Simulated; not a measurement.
# CH on Ti(0001), ontop start, 2x2 cell: work function, bands and core levels, part 4 of 5

Aim: how the adsorbate changes the work function, the valence spectrum and the core levels in CH on Ti(0001), ontop start, 2x2 cell.

DFT, PBE, plane-wave PAW, default files, scalar-relativistic.

So far, work function, upper face (eV): step 2 (the clean face) 4.41; step 3 (relaxing the atoms) 3.99.

In doubt: the core-hole state may not be the lowest (step 5), which bears on core levels.

### Step 4. Layer-resolved bands, DOS and potential (continued)

This run's widths, added to any smearing of the DOS itself: Gaussian 0.3 eV, Lorentzian 0.1 eV plus 0.03 an eV of depth. Intensity against binding energy, zero at the Fermi level; values in % of the maximum within 13 eV:

| binding energy (eV) | 21.2 eV | 60 eV | 100 eV | 1486.7 eV | 8047.8 eV |
| --- | --- | --- | --- | --- | --- |
| -1 | 1.28 | 1.24 | 1.22 | 1.49 | 1.03 |
| 0 | 41.2 | 41.0 | 41.3 | 45.8 | 23.7 |
| 1 | 91.7 | 90.1 | 89.6 | 89.5 | 38.2 |
| 2 | 63.7 | 57.4 | 55.8 | 83.3 | 79.1 |
| 3 | 25.7 | 21.6 | 19.1 | 63.9 | 96.4 |
| 4 | 6.88 | 5.24 | 4.53 | 33.3 | 56.4 |
| 5 | 22.6 | 11.5 | 7.41 | 22.6 | 35.5 |
| 6 | 1.98 | 1.12 | 0.819 | 4.66 | 7.67 |
| 7 | 0.495 | 0.360 | 0.302 | 0.912 | 1.19 |
| 8 | 0.343 | 0.288 | 0.252 | 0.693 | 0.711 |
| 9 | 0.422 | 0.403 | 0.360 | 1.00 | 0.751 |
| 10 | 1.72 | 1.80 | 1.61 | 4.71 | 2.71 |
| 11 | 7.93 | 8.43 | 7.56 | 22.2 | 12.3 |
| 12 | - | 0.584 | 0.524 | 1.51 | 0.901 |

Maxima picked by a test of local sharpness, so broad peaks and shoulders can be missing; peaks within 0.45 eV of a curve's cut are left out. Valence peaks, by row:

| photon energy (eV) | binding energy (eV) | height (% of the maximum within 13 eV) | main shell | its share (%) |
| --- | --- | --- | --- | --- |
| 21.2 | 5.05 | 23.18 | C 2p | 69.38 |
| 21.2 | 0.75 | 100 | Ti 3d | 94.5 |
| 60 | 10.75 | 13.59 | C 2s | 79.15 |
| 60 | 5.05 | 11.77 | C 2p | 58.6 |
| 60 | 0.75 | 100 | Ti 3d | 97.41 |
| 100 | 10.75 | 12.18 | C 2s | 83.72 |
| 100 | 5.05 | 7.547 | C 2p | 42.81 |
| 100 | 0.75 | 100 | Ti 3d | 98.3 |
| 1487 | 10.75 | 35.86 | C 2s | 88.73 |
| 1487 | 5.05 | 22.81 | Ti 4s | 84.49 |
| 1487 | 2.15 | 83.84 | Ti 4s | 55.05 |
| 1487 | 0.75 | 100 | Ti 3d | 75.96 |
| 8048 | 10.75 | 19.74 | C 2s | 73.38 |
| 8048 | 5.05 | 35.71 | Ti 4s | 97.95 |
| 8048 | 3.6 | 69.77 | Ti 4s | 99.23 |
| 8048 | 2.8 | 100 | Ti 4s | 98.65 |
| 8048 | 0.7 | 43.42 | Ti 4s | 86.04 |

The planar mean, electrostatic potential oscillates, so the rows of the table below give means over windows of 1 Å about each position, cut where the curve ends. Its maxima inside the range that stand out by 2 % of the span (Å: eV): 8.6: -0.339, 11.0: -0.140, 13.3: -1.06. Its minima: 7.5: -12.9, 9.9: -12.7, 12.2: -12.6, 14.5: -12.7.

From the Fermi level. The planar mean, electrostatic potential by z; means over each step:

z (Å), planar mean, electrostatic potential (eV) and a bar from the least value:
```
        0        4.3 ##############################
        1        4.4 ##############################
        2        4.4 ##############################
        3        4.4 ##############################
        4        4.4 ##############################
        5        4.2 #############################
        6        2.2 ##########################
        7       -8.1 #####
        8       -7.7 ######
        9       -4.0 #############
       10      -10.7 
       11       -1.8 ##################
       12      -10.4 #
       13       -4.8 ############
       14       -8.4 #####
       15       -7.9 ######
       16        0.6 ######################
       17        3.3 ############################
       18        3.9 #############################
       19        4.0 #############################
       20        4.0 #############################
       21        4.0 #############################
       22        4.0 #############################
       23        4.0 #############################
       24        4.1 #############################
```

The intensity has structure finer than the step of the table below, so its rows give means over 1 eV, whole bins alone (the curve runs from -12.7 to 1.43 eV). Peaks (eV: height): C K -5.1: 68.9, -2.5: 99.9; C K, E along x -2.5: 147; C K, E along y -2.5: 147; C K, E along z -5.1: 203; Ti L-alpha -0.9: 99.8.

Shapes are the site's partial DOS without matrix elements, which overweights lines from ligand s bands. Table of intensity by emission energy less the core level's binding energy, zero at the Fermi level; means over each step; values in % of the unpolarised maximum:

| emission energy less the core level's binding energy (eV) | C K | C K, E along x | C K, E along y | C K, E along z | Ti L-alpha |
| --- | --- | --- | --- | --- | --- |
| -12 | 0.423 | 0.0819 | 0.0820 | 1.10 | 0.149 |
| -11 | 2.39 | 0.102 | 0.103 | 6.95 | 0.455 |
| -10 | 1.37 | 0.132 | 0.132 | 3.84 | 0.329 |
| -9 | 0.472 | 0.176 | 0.176 | 1.06 | 0.207 |
| -8 | 0.650 | 0.248 | 0.249 | 1.45 | 0.257 |
| -7 | 1.55 | 0.381 | 0.382 | 3.90 | 0.374 |
| -6 | 15.8 | 0.734 | 0.737 | 45.9 | 0.796 |
| -5 | 58.1 | 2.20 | 2.22 | 170 | 2.09 |
| -4 | 26.4 | 15.2 | 15.3 | 48.7 | 4.49 |
| -3 | 67.8 | 96.2 | 96.8 | 10.4 | 20.3 |
| -2 | 82.9 | 121 | 121 | 6.74 | 60.8 |
| -1 | 43.5 | 61.2 | 60.7 | 8.60 | 94.0 |
| 0 | 8.64 | 11.7 | 11.7 | 2.23 | 51.4 |

Sums over each group's atoms; left-over states aren't shared out by site. Site centres, by row:

| group | element | shell | occupied states | centre of occupied part (eV) | centre up to the window's top (eV) |
| --- | --- | --- | --- | --- | --- |
| adsorbate | H | 1s | 0.7985 | -7.974 | -7.828 |
| adsorbate | C | 2s | 1.302 | -9.908 | -9.851 |
| adsorbate | C | 2p | 3.465 | -3.101 | -2.967 |
| layer 1 | Ti | 4s | 3.331 | -3.138 | -2.79 |
| layer 1 | Ti | 3d | 11.46 | -1.473 | -0.8147 |
| layer 2 | Ti | 4s | 3.489 | -3.097 | -2.912 |
| layer 2 | Ti | 3d | 11.82 | -1.319 | -0.8315 |
| layer 3 | Ti | 4s | 3.525 | -3.07 | -2.861 |
| layer 3 | Ti | 3d | 11.76 | -1.281 | -0.7684 |
| other layers | Ti | 4s | 3.816 | -2.453 | -2.173 |
| other layers | Ti | 3d | 11.59 | -1.024 | -0.4736 |

Window up to 0.7 eV. Shell moments, by row:

| element | shell | occupied states an atom | centre of occupied part (eV) | rms width of occupied part (eV) | centre up to the window's top (eV) | rms width up to the window's top (eV) |
| --- | --- | --- | --- | --- | --- | --- |
| H | 1s | 0.7985 | -7.974 | 3.23 | -7.828 | 3.383 |
| C | 2s | 1.302 | -9.908 | 2.433 | -9.851 | 2.544 |
| C | 2p | 3.465 | -3.101 | 1.7 | -2.967 | 1.798 |
| Ti | 4s | 0.8851 | -2.926 | 1.62 | -2.666 | 1.793 |
| Ti | 4p* | 0.1679 | -1.437 | 1.619 | -0.7471 | 1.56 |
| Ti | 3d | 2.914 | -1.274 | 0.9903 | -0.7143 | 1.137 |

Recipe: projected DOS times atomic cross section and asymmetry factor (linear light, 30° from the polarisation), occupied states only, Fermi edge at 20 K, a Lorentzian width of 0.1 eV growing by 0.03 eV per eV of binding energy, and a resolution of 0.3 eV. Each atom is damped by exp[−depth/(λ cos θ)], θ = 45° from the normal, λ from the universal curve. Curves are cut 10 eV under the photon energy, above any shell that the free atom's threshold puts out of reach, or at the lower edge of the window: 11.2 eV at 21.2 eV, 12.7 eV at 60 eV, 12.7 eV at 100 eV, 12.7 eV at 1486.7 eV and 12.7 eV at 8047.8 eV. A star in tables and legends marks shells that hold the states left over by the projection (3.1 % of the filled ones), a stand-in for orbitals that the files don't project on. Matrix elements of the solid and inelastic losses aren't modelled, nor non-dipole terms, which matter above 3 keV.

Share of each shell in the spectrum's area (%), by photon energy:

| shell | 21.2 eV | 60 eV | 100 eV | 1486.7 eV | 8047.8 eV |
| --- | --- | --- | --- | --- | --- |
| H 1s | 3.7 | 0.7 | 0.3 | 0.1 | 0.0 |
| C 2s | 1.9 | 4.5 | 4.5 | 8.6 | 4.1 |
| C 2p | 19.2 | 9.0 | 4.4 | 0.4 | 0.0 |
| Ti 4s | 1.4 | 1.4 | 1.8 | 47.7 | 92.5 |
| Ti 4p* | 0.1 | 0.0 | 0.1 | 1.8 | 0.7 |
| Ti 3d | 73.6 | 84.4 | 88.9 | 41.5 | 2.7 |

Regions along c: top from 15.1 to 20.8 Å, middle from 10.4 to 13.9 Å, bottom from 3.5 to 9.6 Å. The top region begins above the slab's first layer, so it holds the added atoms alone, and the space between regions isn't listed.

States with weight above 0.08 nearest the zero at K of the zone, within the window kept, -5.8 to 1.0 eV (levels that the program groups as degenerate share a row):

| E (eV) | weight, total | weight, top | weight, middle | weight, bottom |
| --- | --- | --- | --- | --- |
| -0.83 | 0.70 | 0.03 | 0.52 | 0.07 |
| -0.72 | 0.99 | 0.00 | 0.05 | 0.59 |
| -0.61 | 0.16 | 0.00 | 0.12 | 0.02 |
| -0.24 | 0.50 | 0.09 | 0.06 | 0.03 |
| -0.07 | 0.98 | 0.00 | 0.46 | 0.51 |
| 0.06 | 0.89 | 0.03 | 0.26 | 0.12 |
| 0.09 | 1.00 | 0.00 | 0.01 | 0.98 |
| 0.26 | 0.94 | 0.00 | 0.10 | 0.84 |
| 0.71 | 0.38 | 0.04 | 0.04 | 0.00 |
| 0.77 | 0.10 | 0.02 | 0.01 | 0.00 |

The largest force component on a free atom is 0.018 eV/Å, so the atoms are at rest for these settings too. At the Fermi level the DOS is 28.03 states/eV a cell, and on the broadened curves Ti 3d holds 86 % of the total there.

### Step 5. Core levels by total-energy differences

XPS shifts tell sites apart. Each chosen atom gets a core hole in a self-consistent pass of its own.

Input file input.yaml:

```yaml
crystal:
  lattice:
    - [5.88, 0.0, 0.0]
    - [2.94, 5.0922293743, 0.0]
    - [0.0, 0.0, 25.025]
  atoms:
    - { symbol: H, position: [0.3304560926, -0.1617547721, 0.6726428226] }
    - { symbol: C_h, position: [0.3314897665, -0.1632470497, 0.6284001914] }
    - { symbol: Ti_h, position: [0.0074788784, -0.0023993872, 0.5779275837] }
    - { symbol: Ti, position: [0.4945583322, -0.0025070519, 0.5779702476] }
    - { symbol: Ti_h, position: [-0.0008147121, 0.5012747155, 0.5754342432] }
    - { symbol: Ti, position: [0.4939902395, 0.5117046749, 0.5781315483] }
    - { symbol: Ti, position: [0.8315366113, 0.3348600718, 0.488972293] }
    - { symbol: Ti, position: [0.3328020107, 0.3347560331, 0.489008127] }
    - { symbol: Ti, position: [0.8321413512, 0.8348560809, 0.4889536583] }
    - { symbol: Ti, position: [0.3320523632, 0.8350575068, 0.4870362384] }
    - { symbol: Ti_h, position: [0.0, 0.0, 0.392607393] }
    - { symbol: Ti, position: [0.5, 0.0, 0.392607393] }
    - { symbol: Ti, position: [0.0, 0.5, 0.392607393] }
    - { symbol: Ti, position: [0.5, 0.5, 0.392607393] }
    - { symbol: Ti, position: [0.833333333, 0.333333333, 0.2997003] }
    - { symbol: Ti, position: [0.333333333, 0.333333333, 0.2997003] }
    - { symbol: Ti, position: [0.833333333, 0.833333333, 0.2997003] }
    - { symbol: Ti, position: [0.333333333, 0.833333333, 0.2997003] }
kpoints:
  mp_grid: { grid: [6, 6, 1] }
scf:
  occupations: { method: fermi_dirac, width: 0.05 }
  n_extra_bands: 14
hamiltonian:
  xc: pbe
  pseudopotentials: { kind: paw }
output:
  forces: true
  write_potential: true
  volumetric_format: []
  core_levels:
    shells: { C_h: "1s", Ti_h: "2p" }
    counted_from: fermi_level
    add_spin: false
efield:
  axis: 3
  dipole_correction: true
```

Command:

```bash
> dft run input.yaml --threads 8 --pin off --max-ram 20480MiB --backend cpu --events-out ev --progress --plain --runs-dir out
```

Numbers of over 12 decimals in the logs are rounded to 6 here.

Log:

```text
[...]
Crystal: 18 atoms, lattice volume = 749.306 Å³
Basis set: ecut = 420 eV, 14567 PW (Γ), exchange–correlation on 80×80×360 points (8 copies of the dense FFT grid, shifted against one another)
Bands: 113, of which v1, the nominal top of the filled ones, is band 99 counted from 1 (98 counted from 0)
Symmetry: 1 space group operations
[...]
k-points: 20 of 36 (time reversal used)
[...]
SCF iter   1: F=—  HF=-40254.884472 eV  |F-HF|=—  |Δ(HF+E_count)|=         —  Δρ=6.33e-3  dr2=1.72e0  ethr=1.77e-3  p=0.039 e·Å  D=9.37e-3 V/Å  ΔV_dip=-0.23 eV  dr2_dipole=3.60e-1  V_vac-E_F(+/−)=3.88/4.12 eV  ⟨swp⟩=9.1  Hψ=10654  notcnv=0
[...]
SCF iter  10: F=-40254.848653 eV  HF=-40254.848653 eV  |F-HF|=2.65e-8  |Δ(HF+E_count)|=   1.33e-7  Δρ=1.17e-6  dr2=1.42e-8  ethr=5.08e-11  p=0.075 e·Å  D=1.81e-2 V/Å  ΔV_dip=-0.45 eV  dr2_dipole=3.24e-10  V_vac-E_F(+/−)=3.99/4.44 eV  ⟨swp⟩=17.1  Hψ=17056  notcnv=0
SCF 1 converged in 10 iterations: F = -40254.848653 eV  dr2 = 1.42e-8
[...]
── core hole 1/4: 1s of C_h 1 ──
── 1s of C_h 1: 281.169 eV over the cell without the hole, in 13 iterations ──
── core hole 2/4: 2p of Ti_h 2 ──
── 2p of Ti_h 2: 453.963 eV over the cell without the hole, in 14 iterations ──
── core hole 3/4: 2p of Ti_h 4 ──
── 2p of Ti_h 4: 453.911 eV over the cell without the hole, in 14 iterations ──
── core hole 4/4: 2p of Ti_h 10 ──
── 2p of Ti_h 10: 453.924 eV over the cell without the hole, in 13 iterations ──
SCF converged after 10 iterations
Free energy (F): -40254.848653 eV
[...]
Internal energy: -40254.618522 eV  (E = F + TS)
E sigma→0 (E₀):  -40254.733588 eV
Entropy (-TS):   -0.230131 eV (-12.785 meV/atom)
Fermi energy:    2.583569 eV
Dipole field:    D = 0.018107 V/Å  (p = 0.074981 e·Å, saw-weighted, corrected)
Work function:   Φ+ = 3.9862 eV   Φ− = 4.4393 eV
[...]
--- Forces (eV/Å), atoms counted from 1 ---
  atom   1  H        0.00060562    -0.00584678    -0.00412806
  atom   2  C_h     -0.00548232    -0.00109289     0.01792391
  atom   3  Ti_h     0.00453011    -0.00642829     0.00107520
  atom   4  Ti      -0.00039381    -0.00254553    -0.00468381
  atom   5  Ti_h    -0.00214703     0.00422234     0.00978809
  atom   6  Ti      -0.00166102    -0.00336240    -0.00864397
  atom   7  Ti       0.00217004    -0.00123257     0.00301264
  atom   8  Ti       0.00343299    -0.00028667    -0.00031276
  atom   9  Ti       0.00200326     0.00181919    -0.00057633
  atom  10  Ti       0.00165283    -0.00369959    -0.00587419
  atom  11  Ti_h    -0.05215215     0.03229719    -0.59299182
  atom  12  Ti       0.05072019     0.03205196    -0.59094829
  atom  13  Ti      -0.00041709     0.00029300    -0.58026618
  atom  14  Ti      -0.00127988    -0.05114123    -0.58735656
  atom  15  Ti      -0.00118097     0.00073110     0.58404928
  atom  16  Ti       0.00045260     0.00069350     0.58446249
  atom  17  Ti      -0.00044075     0.00252701     0.58495631
  atom  18  Ti      -0.00040518     0.00099151     0.59051718
  max |Σ_I F_I| component: 9.13e-6 eV/Å
--- Band table (eV; the first three rows and the last of 20) ---
  k-point 0: bands = [... 95 lower, 2.7678, 2.7757, 2.8354, 3.0185, 3.1459, 3.1504, 3.2653, 3.2668, ... 10 higher]
  k-point 1: bands = [... 95 lower, 2.7283, 2.7348, 2.7598, 2.9164, 3.0049, 3.0379, 3.0514, 3.1242, ... 10 higher]
  k-point 2: bands = [... 95 lower, 2.5088, 2.5526, 2.5632, 2.6127, 2.7232, 2.7476, 2.7645, 2.8024, ... 10 higher]
  k-point 19: bands = [... 95 lower, 2.1832, 2.2767, 2.3011, 2.4376, 2.5107, 2.5730, 2.6373, 2.6846, ... 10 higher]
--- Core levels from the Fermi level (as output.core_levels.counted_from types it; a hole's nearest image at 5.9 Å) ---
  the holes have no spin, as output.core_levels.add_spin types it
  atom         alike  shell      binding/eV   shift/eV difference/eV images/eV   SCF
  C_h 1            1     1s         281.169     +0.000       281.169         –    13
  Ti_h 2           1     2p         453.963     +0.000       453.963         –    14
  Ti_h 4           1     2p         453.911     -0.052       453.911         –    14
  Ti_h 10          1     2p         453.924     -0.039       453.924         –    13
  the dataset of C_h with a 1s hole: scattering error 0.003 eV (0.001 eV in the local channel); free atom: scalar-relativistic, large and small components
  the dataset of Ti_h with a 2p hole: scattering error 0.003 eV; free atom: scalar-relativistic, large and small components
  the two lines of Ti_h's 2p: 2p1/2 +3.743 eV and 2p3/2 -1.871 eV off its levels, 1 : 2 in strength
```

Wall time 4.7 min (8 threads of Arm Neoverse V1, shared host); peak memory 3.8 GiB.

Levels are total-energy differences with one electron taken from the core. The electron goes to the Fermi level, so the difference is a binding energy from E_F. The hole's nearest image is 5.9 Å away, and the holes carry no spin, so absolute levels are rough.

| atom | region | shell | level (eV) | shift (eV) | potential at nucleus, shift (V) | j lines (eV) | doubts |
| --- | --- | --- | --- | --- | --- | --- | --- |
| C2 | adsorbate | 1s | 281.17 | - | +0.00 | - | - |
| Ti3 | layer 1 | 2p | 453.96 | +0.04 | +0.01 | 457.71 / 452.09 | - |
| Ti5 | layer 1 | 2p | 453.91 | -0.01 | +0.31 | 457.65 / 452.04 | - |
| Ti11 | layer 3 | 2p | 453.92 | +0.00 | +0.00 | 457.67 / 452.05 | - |

Levels of p, d and f shells are means over their two j lines, weighted by degeneracy; the splitting comes from the atom's own solve. Shifts count from the last listed atom of each element. A higher potential at the nucleus binds core electrons more tightly, so that column is a rough initial-state shift.

The intensity has structure finer than the step of the table below, so its rows give means over 0.25 eV, whole bins alone (the curve runs from 451 to 459 eV). Peaks (eV: height): 452.062: 100, 457.683: 49.9.

The Ti 2p lines of the listed atoms alone (other atoms of the cell aren't counted), as Gaussians 0.3 eV wide, no depth weighting. The intensity by Ti 2p level; means over each step:

Ti 2p level (eV), intensity (%) and a bar:
```
   451.25          0 
   451.50          0 
   451.75         10 ####
   452.00         79 ##############################
   452.25         39 ###############
   452.50          1 
   452.75          0 
   453.00          0 
   453.25          0 
   453.50          0 
   453.75          0 
   454.00          0 
   454.25          0 
   454.50          0 
   454.75          0 
   455.00          0 
   455.25          0 
   455.50          0 
   455.75          0 
   456.00          0 
   456.25          0 
   456.50          0 
   456.75          0 
   457.00          0 
   457.25          1 
   457.50         22 ########
   457.75         38 ##############
   458.00          4 ##
   458.25          0 
   458.50          0
```

(Continued in part 5 of 5.)

[Logs are printed without paths, hosts, clocks, repeated set-up lines and the standing remarks that a program may print on its own settings, such as how far it seeks lower states.]

[Hosts, paths, dates, database ids (printed as entryN), source tags and the programs' standing remarks are cut or masked in the printed files.]

[Maps of the electrostatic potential energy from the program leave out the sawtooth potential of an applied field or a dipole correction, so their vacuum need not be flat; work functions include it.]
